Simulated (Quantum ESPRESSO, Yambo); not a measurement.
Planning a run of Yambo 5.3.0 on BiSCl (1T monolayer (Janus)). The input:

```
HF_and_locXC
gw0
dyson
ppa
em1d
rim_cut
rim_w
RandQpts= 3000000
RandGvec= 100 RL
CUTGeo= "slab z"
RandGvecW= 9 RL
EXXRLvcs= 76 Ry
VXCRLvcs= 304 Ry
Chimod= "HARTREE"
% BndsRnXp
 1 | 268 |
%
NGsBlkXp= 8 Ry
% LongDrXp
 1 | 1 | 0 |
%
% GbndRnge
 1 | 268 |
%
DysSolver= "n"
ExtendOut
PPAPntXp= 27.21138 eV
% QPkrange
 2 | 2 | 33 | 40 |
 1 | 1 | 33 | 40 |
%
```

```sh
OMP_NUM_THREADS=1 mpirun -n 4 yambo -F gw3.in -J gw3 -C gw3 > gw3.log
```

The stored states that it reads are on a 6×6×1 mesh. The cell holds 3 atoms: 1 Bi, 1 S and 1 Cl. Its edges and angles: a = 4.067 Å, b = 4.067 Å, c = 15.000 Å, α = 90.0°, β = 90.0°, γ = 120.0°. Vacuum lies along c.

Q: How long will it take on 4 MPI ranks of Intel Xeon 6975P-C (Granite Rapids), shared host, and how much memory?

It took 29 min; on shared hardware allow 14 min to 58 min. Peak host memory was 7.1 GiB.

The screening grows as filled bands × empty bands × pairs of k points, times the square of the screening basis for the matrix.

[Paths, hosts, dates, memory and timing lines, banners, echoed tables and standing remarks are left out of the program output.]

[Logs are printed without paths, hosts, clocks, repeated set-up lines and the standing remarks that a program may print on its own settings, such as how far it seeks lower states.]

[Runs of the session that timed out or met a known fault of the program may be left out.]

[Hosts, paths, dates, database ids (printed as entryN), source tags and the programs' standing remarks are cut or masked in the printed files.]

[This study's Quantum ESPRESSO runs used version 7.5.]
